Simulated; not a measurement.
# RbH (model cell, started as layered BN type): from the cell to its phonons

The cell of RbH (model cell, started as layered BN type) is at rest. What are its phonons? After the zone centre comes a 3×3×2 q mesh on a 6×6×4 k mesh.

Method: DFT PBEsol, scalar-relativistic, plane waves, PAW; PAW set soft_1.

The structure was built from a prototype and need not be the compound's stable phase.

## Step 1: Starting point

It takes space group P6_3/mmc (No. 194, hexagonal). The conventional cell has a = 4.955 Å, b = 4.955 Å, c = 5.889 Å, α = 90.00°, β = 90.00°, γ = 120.00°. Nearest to Rb lie 5 H at 2.86 to 2.94 Å. H has 5 Rb at 2.86 to 2.94 Å nearest. Farther neighbours are not listed.

## Step 2: Linear response at the zone centre

The cell comes from relaxations at this level that are not shown. The zone centre comes first: it holds the modes that light can see, as far as symmetry allows. The response to a homogeneous field gives the Born charges and the dielectric tensor, and its change with displacement the Raman tensors.

File input.yaml:

```yaml
crystal:
  lattice:
    - [4.9551563078, 0.0, 0.0]
    - [-2.4775781539, 4.2912912423, 0.0]
    - [0.0, 0.0, 5.8887922769]
  atoms:
    - { symbol: Rb, position: [0.3333333333, 0.6666666667, 0.25] }
    - { symbol: Rb, position: [0.6666666667, 0.3333333333, 0.75] }
    - { symbol: H, position: [0.6666666667, 0.3333333333, 0.25] }
    - { symbol: H, position: [0.3333333333, 0.6666666667, 0.75] }
kpoints:
  mp_grid: { grid: [6, 6, 4] }
hamiltonian:
  xc: pbesol
  pseudopotentials: { kind: paw, paw: { folder: soft_1 }, xc_functional: pbe }
scf:
  occupations: { method: fixed }
output:
  eigenvalues: true
phonons:
  method: dfpt
  dielectric: true
  rigid_motions: translations
  raman: true
```

Command:

```bash
$ dft run input.yaml --threads 4 --pin off --max-ram 10240MiB --backend cpu --events-out ev --progress --plain --runs-dir out
```

Numbers of over 12 decimals in the logs are rounded to 6 here.

The program printed:

```text
Engine: dft, x86_64-unknown-linux-gnu
Pseudopotentials: kind: paw
Pseudopotential: Rb, paw, valence charge 9, recommended cutoff 420 eV (normal), soft_1/Rb.paw
Pseudopotential: H, paw, valence charge 1, recommended cutoff 420 eV (normal), soft_1/H.paw
Functional definition: PBEsol
  exchange = pbesol_x
  correlation = pbesol_c
Crystal: 4 atoms, lattice volume = 125.219 Å³
Basis set: ecut = 420 eV, 2449 PW (Γ), exchange–correlation on 72×72×80 points (8 copies of the dense FFT grid, shifted against one another)
Bands: 14, of which v1, the nominal top of the filled ones, is band 10 counted from 1 (9 counted from 0)
Symmetry: 24 space group operations
k-points: 47 of 144 (irreducible under 2 space group operations, time reversal used)
Non-local potential: Rb, projectors of the file, l = 0: 3, l = 1: 2, l = 2: 2
Non-local potential: H, projectors of the file, l = 0: 2, l = 1: 1
PAW form: soft (Blöchl's): semilocal exchange-correlation on the pseudo side does not see the compensation charge
PAW frozen core: Rb, regenerated for the run's functional, and the local potential with it (the file was generated under x = pbe(κ = 0.804, μ = 0.219515), c = pbe(β = 0.066725))
PAW one-centre angular grid: Rb, 110 points (default); XC on 64 Gauss nodes
PAW one-centre angular grid: H, 110 points (default); XC on 64 Gauss nodes
Initial density: superposition of atomic densities (chi_scale 0.1, normalization cell, long waves kept (reshape's long-wave potential 0.00 eV rms))
Initial wavefunctions: pseudopotential atomic-orbital guess
Functional: x = pbesol(κ = 0.804, μ = 0.123457), c = pbesol(β = 0.046)
SCF iter   1: F=—  HF=-6466.862160 eV  |F-HF|=—  |Δ(HF+E_count)|=         —  Δρ=3.71e-2  dr2=3.03e0  ethr=3.10e-3  ⟨swp⟩=5.4  Hψ=3180  notcnv=0  defer=88
preconditioner: auto → Resta (q_TF=auto, 2.010 Å⁻¹)  ε∞=2.2  [insulator: Δε(μ)=4.380 eV  Ē_g=12.274 eV  n_scr=20 (ndim 8)  ℏωp=13.3 eV  f_vac=0.000  ε∞_Penn≈2.2]
SCF iter   2: F=—  HF=-6465.908424 eV  |F-HF|=—  |Δ(HF+E_count)|=   9.54e-1  Δρ=1.22e-2  dr2=5.00e-1  ethr=3.10e-3  ⟨swp⟩=2.0  Hψ=1227  notcnv=0  defer=92
SCF iter   3: F=—  HF=-6465.810032 eV  |F-HF|=—  |Δ(HF+E_count)|=   9.84e-2  Δρ=4.35e-3  dr2=2.65e-2  ethr=2.50e-3  ⟨swp⟩=2.0  Hψ=1216  notcnv=0  defer=92
SCF iter   4: F=—  HF=-6465.833485 eV  |F-HF|=—  |Δ(HF+E_count)|=   2.35e-2  Δρ=6.54e-4  dr2=1.39e-3  ethr=1.32e-4  ⟨swp⟩=3.0  Hψ=941  notcnv=0  defer=92
SCF iter   5: F=—  HF=-6465.836120 eV  |F-HF|=—  |Δ(HF+E_count)|=   2.63e-3  Δρ=1.48e-4  dr2=3.67e-5  ethr=6.97e-6  ⟨swp⟩=4.1  Hψ=1237  notcnv=0  defer=93
SCF iter   6: F=—  HF=-6465.836229 eV  |F-HF|=—  |Δ(HF+E_count)|=   1.10e-4  Δρ=2.87e-5  dr2=1.22e-6  ethr=1.84e-7  ⟨swp⟩=2.7  Hψ=1182  notcnv=0  defer=93
SCF iter   7: F=—  HF=-6465.836228 eV  |F-HF|=—  |Δ(HF+E_count)|=   1.17e-6  Δρ=3.87e-6  dr2=2.01e-8  ethr=6.09e-9  ⟨swp⟩=2.0  Hψ=1128  notcnv=0  defer=57
SCF iter   8: F=—  HF=-6465.836228 eV  |F-HF|=—  |Δ(HF+E_count)|=   1.32e-7  Δρ=9.95e-7  dr2=2.21e-9  ethr=1.00e-10  ⟨swp⟩=2.0  Hψ=1034  notcnv=0  defer=57
SCF iter   9: F=-6465.836228 eV  HF=-6465.836228 eV  |F-HF|=4.55e-11  |Δ(HF+E_count)|=   7.56e-9  Δρ=7.38e-8  dr2=9.59e-12  ethr=1.00e-12  ⟨swp⟩=9.4  Hψ=5527  notcnv=0
SCF 1 converged in 9 iterations: F = -6465.836228 eV  dr2 = 9.59e-12
  greatest PAW one-centre occupation: 0.974 electrons in one spin orbital (limit 2), on the Rb atom at site 1 (counted from 0), in its partial waves of l = 0
DFPT response loops at Γ: preconditioner auto → none (the input reference at scf.mixing.eps_inf says where Resta's filter doesn't serve); β = 0.50; Broyden in place of MSR1
── the response to a field inside a basis, on 8×8×6 k-points: an SCF that follows is theirs, and a resumed run solves both again ──
Bands: 11, of which v1, the nominal top of the filled ones, is band 10 counted from 1 (9 counted from 0)
k-points: 60 of 384 (irreducible under 8 space group operations)
Initial density: handed on by an earlier stage of this run
Initial wavefunctions: pseudopotential atomic-orbital guess (no wavefunctions were taken with the density)
Eigensolver: Dense (60 Hₖ)
SCF iter   1: F=—  HF=-6465.835061 eV  |F-HF|=—  |Δ(HF+E_count)|=         —  Δρ=1.10e-4  dr2=3.18e-6  ethr=1.00e-1
preconditioner: auto → Resta (q_TF=auto, 2.010 Å⁻¹)  ε∞=2.4  [insulator: Δε(μ)=3.201 eV  Ē_g=11.241 eV  n_scr=20 (ndim 8)  ℏωp=13.3 eV  f_vac=0.163  ε∞_Penn≈2.4]
SCF iter   2: F=—  HF=-6465.835064 eV  |F-HF|=—  |Δ(HF+E_count)|=   3.12e-6  Δρ=5.57e-5  dr2=7.91e-7  ethr=1.59e-8
SCF iter   3: F=—  HF=-6465.835066 eV  |F-HF|=—  |Δ(HF+E_count)|=   1.33e-6  Δρ=4.11e-6  dr2=9.37e-9  ethr=3.95e-9
SCF iter   4: F=—  HF=-6465.835066 eV  |F-HF|=—  |Δ(HF+E_count)|=   1.01e-8  Δρ=3.57e-7  dr2=1.55e-10  ethr=4.68e-11
SCF iter   5: F=-6465.835066 eV  HF=-6465.835066 eV  |F-HF|=2.91e-11  |Δ(HF+E_count)|=  2.86e-10  Δρ=8.09e-8  dr2=1.25e-11  ethr=1.00e-12
SCF 1 converged in 5 iterations: F = -6465.835066 eV  dr2 = 1.25e-11
DFPT response loops at Γ: mixed as the last ones told, above
DFPT response loops at Γ: mixed as the last ones told, above
SCF converged after 9 iterations
Free energy (F): -6465.836228 eV
Harris-Foulkes:  -6465.836228 eV  (|F-HF|=4.55e-11)
Internal energy: -6465.836228 eV  (E = F + TS)
E sigma→0 (E₀):  -6465.836228 eV
Fermi energy:    1.400555 eV
--- Per-component energies (eV) ---
  E_band       = -199.470965
  E_kinetic    = 387.014341
  E_local      = -1270.940222  (includes V_loc(G=0)·N_el)
  E_nonlocal   = 379.417092
  E_hartree    = 334.210138
  E_xc         = -262.651473
  E_vxc        = -279.423065  (∫ρ·V_xc dr)
  E_paw        = -5148.009319  (= ΣΔE_a)
  E_vpaw       = -83.957689  (= ΣTr[D̂ρ^β])
  E_aug_tail   = -0.001689  (compensation charges beyond the density's cutoff)
  E_ewald      = -885.122438
  E_core_change = 0.247343  (= ΣΔE_core)
  E_smearing   = -0.000000  (= −TS)
  E_closure    = 0.000000  (closes the sum)
  Σ components = -6465.836228   (vs F -6465.836228, Δ=0.00e0)
--- Band table (eV; the first three rows and the last of 47) ---
  k-point 0: bands = [... 6 lower, -8.6125, -8.4909, -0.2457, 0.8567, 6.4309, 6.9736, 6.9736, 7.0325]
  k-point 1: bands = [... 6 lower, -8.6356, -8.5779, 0.0593, 0.8921, 6.4018, 6.4575, 6.7618, 6.7618]
  k-point 2: bands = [... 6 lower, -8.6913, -8.6913, 0.6541, 0.6541, 6.1559, 6.1559, 6.8052, 6.8052]
  k-point 46: bands = [... 6 lower, -8.6461, -8.5580, 0.9561, 1.2354, 4.7402, 5.4916, 6.7203, 6.8261]
--- Phonons (Γ-DFPT): 4 representative perturbations + reference, on 47 of 144 k-points (Σ response iterations 12) ---
  k mesh reduced under 2 symmetry operations, with k and −k counted as one. Each operation leaves every solved perturbation unchanged. A smaller set is not considered because the run solves the response to a homogeneous field
  ASR residual: 1.346e-4 → 0.000e0 eV/Å²; symmetrization residual: 3.182e-7 eV/Å²
  ASR residual per site (eV/Å²): 1.35e-4 1.35e-4 2.36e-5 2.36e-5
  Γ frequencies (cm⁻¹): 0.00 0.00 0.00 54.73 54.73 86.40 440.92 513.04 513.04 524.05 524.05 568.14
  ε∞ (high-frequency dielectric tensor):
        2.501319     0.000000    -0.000000
        0.000000     2.501319     0.000000
       -0.000000     0.000000     2.610048
  ε⁰ (static dielectric tensor: ions relaxed, cell fixed):
        5.032495    -0.000000     0.000000
       -0.000000     5.032495     0.000000
        0.000000     0.000000     6.922858
  ε⁰ − ε∞ (ionic part):
        2.531176    -0.000000     0.000000
       -0.000000     2.531176     0.000000
        0.000000     0.000000     4.312810
  softest optical mode at Γ: 54.73 cm⁻¹; the repairs (sum rule, projections) moved no ω² at Γ by more than (2.72 cm⁻¹)²
  Born effective charges Z* (e; rows j = field, columns β = displacement):
    site 0:
         0.91897   -0.00000    0.00000
         0.00000    0.91897    0.00000
         0.00000    0.00000    1.03093
    site 1:
         0.91897    0.00000    0.00000
         0.00000    0.91897    0.00000
         0.00000    0.00000    1.03093
    site 2:
        -0.91897    0.00000   -0.00000
        -0.00000   -0.91897   -0.00000
        -0.00000   -0.00000   -1.03093
    site 3:
        -0.91897    0.00000   -0.00000
        -0.00000   -0.91897   -0.00000
        -0.00000   -0.00000   -1.03093
  Z* charge neutrality: 2.069e-3 e pre-enforcement
  solved inside a basis spanned on kpoints, on 8×8×6 k-points: ε∞ is read to err by 5.3e-3, Z* by 1.0e-2 e (field_mesh: kpoints solves on kpoints); Z* is corrected for what the basis lacks
  Raman tensors (in the event stream and the table raman_tensors.tsv): an entry may err by 8.3e-3 Å², one of the second-order susceptibility by 1.1e-20 pm/V (basis, points and sum rule); their sum over the sites missed zero by 6.661e-16 Å² ahead of its enforcement
  optical modes at Γ without the LO–TO term, one row a degenerate level:
      ω (cm⁻¹)  modes    IR ((D/Å)²/amu)  static Raman (Å⁴/amu)  depolarisation
         54.73      2             0.0000                 0.3496           0.750
         86.40      1             0.0000                 0.0000               —
        440.92      1            49.2249                 0.0000               —
        513.04      2            78.2278                 0.0000               —
        524.05      2             0.0000                59.9784           0.750
        568.14      1             0.0000                 0.0000               —
  optical modes at Γ + LO–TO along q̂ = [1.0000, 0.0000, 0.0000]:
      ω (cm⁻¹)  modes    IR ((D/Å)²/amu)  static Raman (Å⁴/amu)  depolarisation
         54.73      2             0.0000                 0.3496           0.750
         86.40      1             0.0000                 0.0000               —
        440.92      1            49.2249                 0.0000               —
        513.04      1            39.1139                 0.0000               —
        524.05      2             0.0000                59.9784           0.750
        568.14      1             0.0000                 0.0000               —
        727.71      1            39.1139                 0.0000               —
  optical modes at Γ + LO–TO along q̂ = [0.0000, 1.0000, 0.0000]:
      ω (cm⁻¹)  modes    IR ((D/Å)²/amu)  static Raman (Å⁴/amu)  depolarisation
         54.73      2             0.0000                 0.3496           0.750
         86.40      1             0.0000                 0.0000               —
        440.92      1            49.2249                 0.0000               —
        513.04      1            39.1139                 0.0000               —
        524.05      2             0.0000                59.9784           0.750
        568.14      1             0.0000                 0.0000               —
        727.71      1            39.1139                 0.0000               —
  optical modes at Γ + LO–TO along q̂ = [0.0000, 0.0000, 1.0000]:
      ω (cm⁻¹)  modes    IR ((D/Å)²/amu)  static Raman (Å⁴/amu)  depolarisation
         54.73      2             0.0000                 0.3496           0.750
         86.40      1             0.0000                 0.0000               —
        513.04      2            78.2278                 0.0000               —
        524.05      2             0.0000                59.9784           0.750
        568.14      1             0.0000                 0.0000               —
        718.08      1            49.2249                 0.0000               —
```

The job ended after 60 s (4 threads of Intel Xeon Platinum 8488C (Sapphire Rapids), shared host; peak memory 1.1 GiB).

Reading the cycles: dr2 is the Hartree energy of the density residual (eV), the measure of convergence; HF is the Harris–Foulkes estimate of the energy, which meets the free energy F at convergence.

Numbers from this step:

* gap on the k-mesh: 3.152 eV
* volume per atom: 31.30 Å³
* sum-rule residual before enforcement: 1.35e-4 eV/Å²
* miss of the charge sum rule: 0.002069 e
* estimated error of the dielectric tensor: 0.005263
* estimated error of the Born charges: 0.01039 e
* point group: 6/mmm
* highest optical mode at the zone centre (no LO-TO term): 568.1 cm⁻¹
* lowest optical zone-centre mode: 54.73 cm⁻¹
* mean high-frequency dielectric constant: 2.538
* largest Born charge (third of the trace): 0.9563 e
* mean static dielectric constant: 5.663
* top of the zone-centre spectrum with the field: 727.7 cm⁻¹

Without the LO-TO term. Patterns of degenerate modes are one choice out of their space. The modes at Γ (shares of kinetic energy by element, %):

```csv
mode,frequency (cm⁻¹),symmetry,Rb %,H %
1,0.0,acoustic,99,1
2,0.0,acoustic,99,1
3,0.0,acoustic,99,1
4,54.7,E2g,99,1
5,54.7,E2g,99,1
6,86.4,B1g,100,0
7,440.9,A2u,1,99
8,513.0,E1u,1,99
9,513.0,E1u,1,99
10,524.0,E2g,1,99
11,524.0,E2g,1,99
12,568.1,B1g,0,100
```

Displacements in mode 5 (54.7 cm⁻¹), the largest set to 1:
```
Rb1 -0.09  1.00  0.00
Rb2  0.09 -1.00  0.00
H3  -0.06  0.67  0.00
H4   0.06 -0.67  0.00
```

Displacements in mode 6 (86.4 cm⁻¹), the largest set to 1:
```
Rb1  0.00  0.00 -1.00
Rb2  0.00  0.00  1.00
H3   0.00  0.00  0.13
H4   0.00  0.00 -0.13
```

Optical modes at the zone centre, without and with the macroscopic field of the longitudinal modes; each column is sorted by frequency, so a row need not hold one and the same mode. Modes with and without the field, by row:

```csv
rank among optical modes,no field (cm⁻¹),"q along (1, 0, 0) (cm⁻¹)","q along (0, 0, 1) (cm⁻¹)"
1,54.7,54.7,54.7
2,54.7,54.7,54.7
3,86.4,86.4,86.4
4,440.9,440.9,513
5,513,513,513
6,513,524,524
7,524,524,524
8,524,568.1,568.1
9,568.1,727.7,718.1
```

Born charge (rows field, columns displacement) (e), principal values of the symmetric part by kind of site:

```csv
atom,atoms with these values,low,middle,high,mean
Rb1,2,0.92,0.92,1.03,0.96
H3,2,-1.03,-0.92,-0.92,-0.96
```

In full for H3:

```
-0.92  0.00  0.00
 0.00 -0.92  0.00
 0.00  0.00 -1.03
```

High-frequency dielectric tensor:

```
2.50 0.00 0.00
0.00 2.50 0.00
0.00 0.00 2.61
```

Static dielectric tensor (ions relaxed, fixed cell):

```
5.03 0.00 0.00
0.00 5.03 0.00
0.00 0.00 6.92
```

Transverse modes. Infrared lines, with heights relative to the strongest:

| position (cm⁻¹) | label | relative intensity |
| --- | --- | --- |
| 55 | E2g | 0.0 |
| 86 | B1g | 0.0 |
| 441 | A2u | 63 |
| 513 | E1u | 100 |
| 524 | E2g | 0.0 |
| 568 | B1g | 0.0 |

Activity x (w_L - w)^4 (n + 1)/w, 532 nm, 300 K; modes without the macroscopic field alone. Raman lines, with heights relative to the strongest:

```
position (cm⁻¹)  label  relative intensity
             55    E2g                  25
             86    B1g                 0.0
            441    A2u                 0.0
            513    E1u                 0.0
            524    E2g                 100
            568    B1g                 0.0
```

Before it was imposed, the acoustic sum rule was missed by 1.3e-4 eV/Å² and the charge sum rule by 0.0021 e. Small misses are needed for a sound result but don't prove that mesh and cutoff are converged. The lowest optical mode is real, 54.7 cm⁻¹.

(Part 1 of 2 ends here.)

[Logs are printed without paths, hosts, clocks, repeated set-up lines and the standing remarks that a program may print on its own settings, such as how far it seeks lower states.]

[Hosts, paths, dates, database ids (printed as entryN), source tags and the programs' standing remarks are cut or masked in the printed files.]
